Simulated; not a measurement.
Records of electronic-structure calculations.

**Sc3Rh4Pb: relaxing a made-up structure**

Symmetry: R3, No. 146, trigonal system. The conventional cell has a = 7.219 Å, b = 7.219 Å, c = 9.412 Å, α = 90.00°, β = 90.00°, γ = 120.00°. Nearest to Pb lie 7 Rh at 2.84 to 3.09 Å and 6 Sc at 3.17 to 3.20 Å. Rh has 5 Sc at 2.66 to 2.85 Å and 2 Pb at 2.84 to 2.85 Å and 2 Rh at 2.94 Å nearest. Nearest to Rh lie 6 Sc at 2.72 to 2.76 Å and 1 Pb at 3.09 Å and 3 Rh at 3.09 Å. Nearest to Sc lie 7 Rh at 2.66 to 2.85 Å and 2 Pb at 3.17 to 3.20 Å. Farther neighbours are not listed.

```
Pb Rh Sc
1.0
     3.60956    2.08398    3.13729
    -3.60956    2.08398    3.13729
     0.00000   -4.16796    3.13729
Pb Rh Sc
1 4 3
Direct
  0.15380 0.15380 0.15380
  0.36996 0.64523 0.17669
  0.64523 0.17669 0.36996
  0.17669 0.36996 0.64523
  0.82559 0.82559 0.82559
  0.66276 0.33563 0.84564
  0.33563 0.84564 0.66276
  0.84564 0.66276 0.33563
```

- method: DFT, PBE, plane-wave PAW, files of the set soft_1, scalar-relativistic, no spin, cell and ions relaxed at zero pressure; PAW set soft_1 (and 1 further level or step)
- program: unnamed code
- settings of one run: cutoff 420 eV, 5×5×5 k-mesh, Fermi-Dirac occupations, smearing width 0.05 eV, PAW set soft 1
- cost: 2 runs, 91 s in all on 4 threads of Arm Neoverse V1, shared host (the runs of this entry)
- notes: Bands cross the Fermi level, so it is a metal or semimetal at this level. The electron count is odd, which forces that without spin polarisation or a larger cell. Spin-orbit coupling is left out, which can matter for elements this heavy. The runs have no spin, and magnetism wasn’t tested.
- space group, relaxed: R3
- conventional cell: a = 7.219, b = 7.219, c = 9.412 Å; α = 90.0°, β = 90.0°, γ = 120.0°
- volume per atom: 17.70 Å³ (guess 18.10)

Sc3Rh4Pb relaxes to R3 with a = 7.219, b = 7.219 and c = 9.412 Å. The guessed volume was 2 % too large.

[Logs are printed without paths, hosts, clocks, repeated set-up lines and the standing remarks that a program may print on its own settings, such as how far it seeks lower states.]

[Hosts, paths, dates, database ids (printed as entryN), source tags and the programs' standing remarks are cut or masked in the printed files.]
